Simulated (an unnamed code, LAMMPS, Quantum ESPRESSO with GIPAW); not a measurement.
# 31P and 7Li NMR of a model of phosphate glass, part 2 of 3

LAMMPS, the unnamed code and Quantum ESPRESSO with GIPAW; PBE.

So far: Making the glass; Relaxing the model.

## Step 3: Field gradients

Quadrupolar couplings follow from the ground-state density, with its shape near the nuclei restored by PAW, so they come from a single point.

This step: DFT, PBE, plane waves, PAW, scalar-relativistic, field gradients; PAW set soft_1, on the relaxed atoms.

input.yaml

```yaml
crystal:
  lattice:
    - [8.37597074, -0.00924994, -0.14162468]
    - [-0.00924994, 7.82915877, 0.23055544]
    - [-0.14162468, 0.23055544, 8.52914764]
  atoms:
    - { symbol: P, position: [0.78513875, 0.20213267, 0.1945823] }
    - { symbol: P, position: [0.0893629, 0.37764166, 0.84347256] }
[... 38 atom lines left out ...]
    - { symbol: O, position: [0.43495088, 0.35608678, 0.46092758] }
    - { symbol: O, position: [0.08249221, 0.53638928, 0.21993789] }
    - { symbol: O, position: [0.39555273, 0.04601653, 0.38896946] }
    - { symbol: O, position: [0.42554153, 0.9223325, -0.01132392] }
    - { symbol: O, position: [0.79472299, 0.55280433, 0.50616902] }
    - { symbol: O, position: [0.62241461, 0.46899446, 0.84060128] }
  symmetry: { detect: false }
kpoints:
  mp_grid: { grid: [2, 2, 2] }
scf:
  occupations: { method: fixed }
hamiltonian:
  xc: pbe
  pseudopotentials: { kind: paw, frozen_core: stored, paw: { folder: soft_1 } }
output:
  forces: true
  stress: true
  efg: { quadrupole_moments_barn: { Li: -0.0401, O: -0.02558 } }
  write_density: true
  write_potential: true
  elf: true
  volumetric_format: npy
```

Command:

```bash
$ dft run input.yaml --threads 4 --pin off --max-ram 14336MiB --backend cpu --events-out ev --progress --plain --runs-dir out
```

The log of the run:

```text
[... set-up, SCF cycles and energies left out ...]
--- PAW observables at the nuclei: V_zz in 10²¹ V/m², potentials from the cell's mean, atoms counted from 1 ---
  atom   1  P  V_zz =    -7.144277   η = 0.6130   by run symmetry: not_imposed
            electrostatic potential = -1485.800046 V   contact ρ = none
  atom   2  P  V_zz =    +5.379758   η = 0.2492   by run symmetry: not_imposed
            electrostatic potential = -1486.116436 V   contact ρ = none
  atom   3  P  V_zz =    -6.651428   η = 0.7102   by run symmetry: not_imposed
            electrostatic potential = -1485.718989 V   contact ρ = none
  atom   4  P  V_zz =    -6.456868   η = 0.6742   by run symmetry: not_imposed
            electrostatic potential = -1485.640983 V   contact ρ = none
  atom   5  P  V_zz =    +6.959693   η = 0.4983   by run symmetry: not_imposed
            electrostatic potential = -1486.665778 V   contact ρ = none
  atom   6  P  V_zz =    +5.547677   η = 0.4880   by run symmetry: not_imposed
            electrostatic potential = -1486.113896 V   contact ρ = none
  atom   7  P  V_zz =    +6.453356   η = 0.3171   by run symmetry: not_imposed
            electrostatic potential = -1486.369006 V   contact ρ = none
  atom   8  P  V_zz =    -7.242258   η = 0.7442   by run symmetry: not_imposed
            electrostatic potential = -1485.810143 V   contact ρ = none
  atom   9  Li V_zz =    +0.425678   η = 0.5490   by run symmetry: not_imposed   C_q = -0.4127 MHz
            electrostatic potential = -166.548782 V   contact ρ = none
  atom  10  Li V_zz =    +0.238095   η = 0.8415   by run symmetry: not_imposed   C_q = -0.2309 MHz
            electrostatic potential = -165.821686 V   contact ρ = none
  atom  11  Li V_zz =    +0.162097   η = 0.6055   by run symmetry: not_imposed   C_q = -0.1572 MHz
            electrostatic potential = -166.212044 V   contact ρ = none
  atom  12  Li V_zz =    -0.129425   η = 0.4695   by run symmetry: not_imposed   C_q = +0.1255 MHz
            electrostatic potential = -166.356916 V   contact ρ = none
  atom  13  Li V_zz =    +0.111280   η = 0.7181   by run symmetry: not_imposed   C_q = -0.1079 MHz
            electrostatic potential = -166.331744 V   contact ρ = none
  atom  14  Li V_zz =    -0.147239   η = 0.7311   by run symmetry: not_imposed   C_q = +0.1428 MHz
            electrostatic potential = -166.900566 V   contact ρ = none
  atom  15  Li V_zz =    +0.388732   η = 0.4099   by run symmetry: not_imposed   C_q = -0.3769 MHz
            electrostatic potential = -166.326036 V   contact ρ = none
  atom  16  Li V_zz =    +0.273559   η = 0.7259   by run symmetry: not_imposed   C_q = -0.2652 MHz
            electrostatic potential = -166.317797 V   contact ρ = none
  atom  17  Li V_zz =    +0.221288   η = 0.9850   by run symmetry: not_imposed   C_q = -0.2146 MHz
            electrostatic potential = -165.868658 V   contact ρ = none
  atom  18  Li V_zz =    +0.151865   η = 0.4367   by run symmetry: not_imposed   C_q = -0.1473 MHz
            electrostatic potential = -166.476836 V   contact ρ = none
  atom  19  Li V_zz =    +0.206467   η = 0.1201   by run symmetry: not_imposed   C_q = -0.2002 MHz
            electrostatic potential = -166.985388 V   contact ρ = none
  atom  20  Li V_zz =    +0.141047   η = 0.2369   by run symmetry: not_imposed   C_q = -0.1368 MHz
            electrostatic potential = -166.953347 V   contact ρ = none
  atom  21  O  V_zz =   +16.103051   η = 0.1235   by run symmetry: not_imposed   C_q = -9.9601 MHz
            electrostatic potential = -616.754872 V   contact ρ = none
  atom  22  O  V_zz =    +8.976028   η = 0.2962   by run symmetry: not_imposed   C_q = -5.5519 MHz
            electrostatic potential = -618.318443 V   contact ρ = none
  atom  23  O  V_zz =   +15.466438   η = 0.2472   by run symmetry: not_imposed   C_q = -9.5663 MHz
            electrostatic potential = -616.668587 V   contact ρ = none
  atom  24  O  V_zz =   +15.654988   η = 0.1315   by run symmetry: not_imposed   C_q = -9.6829 MHz
            electrostatic potential = -616.981808 V   contact ρ = none
  atom  25  O  V_zz =    +9.673684   η = 0.2662   by run symmetry: not_imposed   C_q = -5.9834 MHz
[...]
atom  26  O  V_zz =    +9.100328   η = 0.2337   by run symmetry: not_imposed   C_q = -5.6287 MHz
[...]
atom  27  O  V_zz =    +9.672311   η = 0.1945   by run symmetry: not_imposed   C_q = -5.9825 MHz
[...]
atom  28  O  V_zz =    +9.225603   η = 0.2650   by run symmetry: not_imposed   C_q = -5.7062 MHz
[...]
atom  29  O  V_zz =   +15.175862   η = 0.2577   by run symmetry: not_imposed   C_q = -9.3866 MHz
[...]
atom  30  O  V_zz =    +8.999964   η = 0.1746   by run symmetry: not_imposed   C_q = -5.5667 MHz
[...]
atom  31  O  V_zz =    +9.616362   η = 0.2753   by run symmetry: not_imposed   C_q = -5.9479 MHz
[...]
atom  32  O  V_zz =    +8.944166   η = 0.1604   by run symmetry: not_imposed   C_q = -5.5322 MHz
[...]
atom  33  O  V_zz =    +9.295743   η = 0.0860   by run symmetry: not_imposed   C_q = -5.7496 MHz
[...]
atom  34  O  V_zz =    +9.691671   η = 0.1666   by run symmetry: not_imposed   C_q = -5.9945 MHz
[...]
atom  35  O  V_zz =   +14.990015   η = 0.2575   by run symmetry: not_imposed   C_q = -9.2716 MHz
[...]
atom  36  O  V_zz =   +16.427689   η = 0.0777   by run symmetry: not_imposed   C_q = -10.1609 MHz
[...]
atom  37  O  V_zz =    +9.455222   η = 0.0862   by run symmetry: not_imposed   C_q = -5.8483 MHz
[...]
atom  38  O  V_zz =    +9.644566   η = 0.2382   by run symmetry: not_imposed   C_q = -5.9654 MHz
[...]
atom  39  O  V_zz =    +9.069239   η = 0.1904   by run symmetry: not_imposed   C_q = -5.6095 MHz
            electrostatic potential = -618.182386 V   contact ρ = none
  atom  40  O  V_zz =    +9.489523   η = 0.0973   by run symmetry: not_imposed   C_q = -5.8695 MHz
            electrostatic potential = -618.279309 V   contact ρ = none
  atom  41  O  V_zz =    +9.672263   η = 0.1992   by run symmetry: not_imposed   C_q = -5.9825 MHz
            electrostatic potential = -618.582042 V   contact ρ = none
  atom  42  O  V_zz =    +8.390391   η = 0.1826   by run symmetry: not_imposed   C_q = -5.1896 MHz
            electrostatic potential = -619.137429 V   contact ρ = none
  atom  43  O  V_zz =    +8.993750   η = 0.2069   by run symmetry: not_imposed   C_q = -5.5628 MHz
            electrostatic potential = -618.404859 V   contact ρ = none
  atom  44  O  V_zz =    +8.997129   η = 0.1943   by run symmetry: not_imposed   C_q = -5.5649 MHz
            electrostatic potential = -618.117823 V   contact ρ = none
  atom  45  O  V_zz =    +9.455780   η = 0.2290   by run symmetry: not_imposed   C_q = -5.8486 MHz
            electrostatic potential = -618.270951 V   contact ρ = none
  atom  46  O  V_zz =    +9.083270   η = 0.3799   by run symmetry: not_imposed   C_q = -5.6182 MHz
            electrostatic potential = -618.431951 V   contact ρ = none
--- Band table (eV; the first three rows and the last of 8) ---
[...]
```

Run time: 28 s. Hardware: 4 threads of Arm Neoverse V1, shared host; peak memory 2.1 GiB.

The largest coupling is 10.2 MHz, on O36 (bridging P-O-P).

ELF in the bc plane at fractional x = 0.092, with atoms of P and Li and O within 0.2 Å of it. It is the smooth field of the valence electrons, not physical close to the nuclei.

Ten even steps from '_' (0.01 × 1e-1) to '@' (9.52 × 1e-1), each cell a mean:
```
__::##%%**--####==::....________..==++==::__
__::**%%%%**%%##==----::..__________________
____::++######==__..==--..__________________
..==::..::--==..____----..__________________
==@@##__..--++++--..--::..__________________
::%%**..==####%%%%++::..____________________
__..__..##%%**++##**::______________________
______--%%%%**++%%##--______________________
______--**%%%%%%%%##==______________________
______..--**######++::______________________
__________::--====::__________......________
____________________________..::----::..____
____________________________..--====--::____
____________________....__..::======--::..__
______..::::..____::==++--::--==++++--..____
____..::--::..____++##%%##**==::--==--..____
____..::::..____..**%%%%##%%++____..--..____
______..____--==..++%%**==####..__==++==--..
..__________**%%::--%%##**##**--++%%%%##**==
::__________::==..::##%%%%**==--**%%**##%%##
::____--====..______--**++--..::**##++##%%##
..__--**%%%%##==..____....____..**%%%%%%%%**
__..++%%%%##%%**--..__________..++##%%%%**--
```
Columns run along b (7.8 Å), rows up along c (8.5 Å). Atoms in or near the plane, at fractional coordinates: P at (0.38, 0.84), P at (0.72, 0.26), Li at (0.07, 0.78), O at (0.23, 0.97), O at (0.31, 0.68), O at (0.84, 0.11), O at (0.54, 0.22).

Electrostatic potential energy in the bc plane at fractional x = 0.092, with atoms of P and Li and O within 0.2 Å of it. With pseudopotentials it is smooth inside the atoms' cores, unlike the true potential.

Ten even steps from '_' (-43 eV) to '@' (9 eV), each cell a mean:
```
@@@@@@++..__::####%%%%@@@@@@@@@@@@@@@@@@@@@@
@@@@@@##--..::--::==##@@@@@@@@@@@@@@@@@@@@@@
%%%%%%%%##**--______==%%@@@@@@@@@@@@@@@@@@@@
**++**%%%%%%--______::##@@@@@@@@@@@@@@@@@@%%
==::--**%%%%++..____==%%@@@@@@@@@@@@@@@@@@%%
++----##%%##==--==++##%%@@@@@@@@@@@@@@@@@@%%
%%**##%%@@==..__==%%@@@@@@@@@@@@@@@@@@@@@@@@
@@%%@@@@@@==..__==@@@@@@@@@@@@@@@@@@@@@@@@@@
@@@@@@@@@@%%====##@@@@@@@@@@@@@@@@@@@@@@@@@@
@@@@@@@@@@@@@@@@@@@@@@@@@@@@@@@@@@@@@@@@@@@@
@@@@@@@@@@@@@@@@@@@@@@@@@@@@@@@@@@@@@@@@@@@@
@@@@@@@@@@@@@@@@@@@@@@@@@@@@@@@@@@@@@@@@@@@@
@@@@@@@@@@@@@@@@@@@@@@@@@@@@@@@@@@@@@@@@@@@@
@@@@@@@@@@@@@@@@@@@@@@@@@@@@@@%%%%@@@@@@@@@@
@@@@@@@@@@@@@@@@@@@@@@@@@@@@##****##%%@@@@@@
@@@@@@@@@@@@@@@@@@@@@@%%%%##==____--##@@@@@@
@@@@@@@@@@@@%%%%@@@@##--::==..______++%%@@@@
@@@@@@@@@@%%++==**%%==..__::::______++%%@@@@
@@@@@@@@@@##--::++%%**::::==++::::--++##@@@@
@@@@@@@@@@%%++==**%%@@####%%%%##**--..--##@@
@@@@@@@@@@@@%%%%%%@@@@@@@@@@@@@@%%--....**@@
@@@@@@@@%%##%%@@@@@@@@@@@@@@@@@@@@**--==##@@
@@@@@@##--::++%%@@@@@@@@@@@@@@@@@@@@%%@@@@@@
```
Columns run along b (7.8 Å; values clipped at the 3rd and 97th percentile), rows up along c (8.5 Å). Atoms in or near the plane, at fractional coordinates: P at (0.38, 0.84), P at (0.72, 0.26), Li at (0.07, 0.78), O at (0.23, 0.97), O at (0.31, 0.68), O at (0.84, 0.11), O at (0.54, 0.22).

## Step 4: The SCF step for GIPAW

The magnetic response is built on the occupied wave functions of its own program, converged tightly since errors pass straight into the currents. One k-point at (¼, ¼, ¼) stands for the zone, which converges faster than Γ at the same cost.

A patched development version of Quantum ESPRESSO. The PAW files were made with ld1.x from the pslibrary 1.0.0 recipes, with GIPAW reconstruction switched on.

scf.in

```
&control
  calculation = 'scf'
  prefix = 'x'
  outdir = './tmp/'
  pseudo_dir = './'
/
&system
  ibrav = 0
  nat = 46
  ntyp = 3
  ecutwfc = 50
  ecutrho = 330
  nbnd = 116
  nosym = .true.
/
&electrons
  conv_thr = 1.0d-09
  mixing_beta = 0.7
  electron_maxstep = 100
/
ATOMIC_SPECIES
  P 30.974 P.pbe-n-kjpaw_psl.1.0.0-gipaw.UPF
  Li 6.940 Li.pbe-sl-kjpaw_psl.1.0.0-gipaw.UPF
  O 15.999 O.pbe-n-kjpaw_psl.1.0.0-gipaw.UPF
CELL_PARAMETERS angstrom
  8.37597074 -0.00924994 -0.14162468
  -0.00924994 7.82915877 0.23055544
  -0.14162468 0.23055544 8.52914764
ATOMIC_POSITIONS crystal
  P 0.78513875 0.20213267 0.19458230
  P 0.08936290 0.37764166 0.84347256
  P 0.76747116 0.71878141 0.41154327
  P 0.75032421 0.99159443 0.67036991
  P 0.09214993 0.72056991 0.25534554
  P 0.42295012 1.00071785 0.81887673
  P 0.44857388 0.22738750 0.33451424
  P 0.76408876 0.51413357 0.94412647
  Li 0.42600841 0.80797179 0.35930534
  Li 0.23378259 0.73711084 0.92710352
  Li 0.07957778 0.06835235 0.77962309
  Li 0.42826646 0.36875452 -0.04673177
  Li 0.91346627 0.32859706 0.50337106
  Li 0.62531941 0.84541976 0.09487521
  Li 0.23519044 0.94285645 0.51509943
  Li 0.31064268 0.34596855 0.63685335
  Li 0.26140414 0.04783339 0.10134682
  Li 0.63197892 0.39097784 0.61920450
  Li 0.12064959 0.31960866 0.18389251
  Li 0.90200303 0.89190983 1.00358230
  O 0.77212852 0.38253253 0.09457448
  O 0.36398724 0.27481104 0.17443966
  O 0.92636420 0.48639621 0.85310789
  O 0.63985095 0.21841654 0.30783854
  O 0.89074387 0.93768444 0.77777494
  O 0.09063299 0.22590144 0.96638375
  O 0.62006735 0.73075387 0.30375289
  O 0.20961052 0.76098289 0.38906141
  O 0.58268121 0.92624528 0.74173639
  O 0.42292877 0.19433630 0.80111791
  O 0.74640218 0.17817128 0.61980908
  O 0.27361917 0.92475822 0.73467636
  O 0.08641208 0.30642471 0.67725304
  O 0.76800729 0.69068011 1.00305361
  O 0.91668780 0.78242828 0.31399353
  O 0.75170190 0.88048555 0.51971125
  O 0.75955680 0.05486167 0.09066387
  O 0.93586719 0.20859621 0.29713296
  O 0.22927483 0.50217714 0.86400974
  O 0.11531777 0.84157438 0.10608200
  O 0.43495088 0.35608678 0.46092758
  O 0.08249221 0.53638928 0.21993789
  O 0.39555273 0.04601653 0.38896946
  O 0.42554153 0.92233250 -0.01132392
  O 0.79472299 0.55280433 0.50616902
  O 0.62241461 0.46899446 0.84060128
K_POINTS crystal
  1
  0.25 0.25 0.25 1
```

Command:

```bash
$ mpirun -np 4 pw.x -in scf.in > scf.out
```

The log of the run:

```text
bravais-lattice index     =            0
     lattice parameter (alat)  =      15.8306  a.u.
     unit-cell volume          =    3770.3745 (a.u.)^3
     number of atoms/cell      =           46
     number of atomic types    =            3
     number of electrons       =       232.00
     number of Kohn-Sham states=          116
     kinetic-energy cutoff     =      50.0000  Ry
     charge density cutoff     =     330.0000  Ry
     scf convergence threshold =      1.0E-09
     mixing beta               =       0.7000
     number of iterations used =            8  plain     mixing
     Exchange-correlation= SLA-PW-PBX-PBC
                           (   1   4   3   4   0   0   0)
[...]
P                 5.00    30.97400     P ( 1.00)
     Li                3.00     6.94000     Li( 1.00)
     O                 6.00    15.99900     O ( 1.00)

     No symmetry found
[...]
number of k points=     1
[...]
Dense  grid:   381653 G-vectors     FFT dimensions: (  96,  90,  96)

     Smooth grid:   180059 G-vectors     FFT dimensions: (  72,  72,  75)

     Check: negative core charge=   -0.000004

     Initial potential from superposition of free atoms

     starting charge     231.9434, renormalised to     232.0000
     Starting wfcs are  196 randomized atomic wfcs

     Self-consistent Calculation

     iteration #  1     ecut=    50.00 Ry     beta= 0.70
     Davidson diagonalization with overlap
     ethr =  1.00E-02,  avg # of iterations =  2.0

     total energy              =   -1702.13565960 Ry
     estimated scf accuracy    <      14.12070577 Ry

     iteration #  2     ecut=    50.00 Ry     beta= 0.70
     Davidson diagonalization with overlap
     ethr =  6.09E-03,  avg # of iterations =  6.0

     total energy              =   -1710.21796707 Ry
     estimated scf accuracy    <       9.17362990 Ry

     iteration #  3     ecut=    50.00 Ry     beta= 0.70
     Davidson diagonalization with overlap
     ethr =  3.95E-03,  avg # of iterations =  2.0

     total energy              =   -1710.20984879 Ry
     estimated scf accuracy    <       2.36194372 Ry

     iteration #  4     ecut=    50.00 Ry     beta= 0.70
     Davidson diagonalization with overlap
     ethr =  1.02E-03,  avg # of iterations =  6.0

     total energy              =   -1711.75508810 Ry
     estimated scf accuracy    <       0.33865157 Ry

     iteration #  5     ecut=    50.00 Ry     beta= 0.70
     Davidson diagonalization with overlap
     ethr =  1.46E-04,  avg # of iterations =  5.0

     total energy              =   -1711.94442567 Ry
     estimated scf accuracy    <       0.13716442 Ry

     iteration #  6     ecut=    50.00 Ry     beta= 0.70
     Davidson diagonalization with overlap
     ethr =  5.91E-05,  avg # of iterations =  3.0

     total energy              =   -1711.90590206 Ry
     estimated scf accuracy    <       0.17720941 Ry

[...]
total energy              =   -1711.94479055 Ry
[...]
iteration # 34     ecut=    50.00 Ry     beta= 0.70
     Davidson diagonalization with overlap
     ethr =  5.22E-13,  avg # of iterations = 18.0

     total energy              =   -1711.94479055 Ry
     estimated scf accuracy    <          3.6E-09 Ry

     iteration # 35     ecut=    50.00 Ry     beta= 0.70
     Davidson diagonalization with overlap
     ethr =  5.22E-13,  avg # of iterations =  2.0

     total energy              =   -1711.94479055 Ry
     estimated scf accuracy    <          2.1E-09 Ry

     iteration # 36     ecut=    50.00 Ry     beta= 0.70
     Davidson diagonalization with overlap
     ethr =  5.22E-13,  avg # of iterations =  7.0

     End of self-consistent calculation
     [one-electron energies left out]

!    total energy              =   -1711.94479055 Ry
     total all-electron energy =     -9571.271509 Ry
     estimated scf accuracy    <          1.9E-10 Ry

     The total energy is the sum of the following terms:
     one-electron contribution =    -674.21211631 Ry
     hartree contribution      =     435.97542421 Ry
     xc contribution           =    -277.28765157 Ry
     ewald contribution        =    -612.62248348 Ry
     one-center paw contrib.   =    -583.79796339 Ry

     convergence has been achieved in  36 iterations
[...]
JOB DONE.
```

[end of part 2 of 3]

[Banner, clock, file and message-heading lines were taken out of the pw.x and gipaw.x logs.]

[Logs are printed without paths, hosts, clocks, repeated set-up lines and the standing remarks that a program may print on its own settings, such as how far it seeks lower states.]

[Hosts, paths, dates, database ids (printed as entryN), source tags and the programs' standing remarks are cut or masked in the printed files.]

[Where a shifted k mesh is named, it is that of the shielding runs; field gradients and relaxations by the unnamed code can have run on the unshifted mesh.]

[This study's Quantum ESPRESSO runs used a patched development version (8.0dev).]
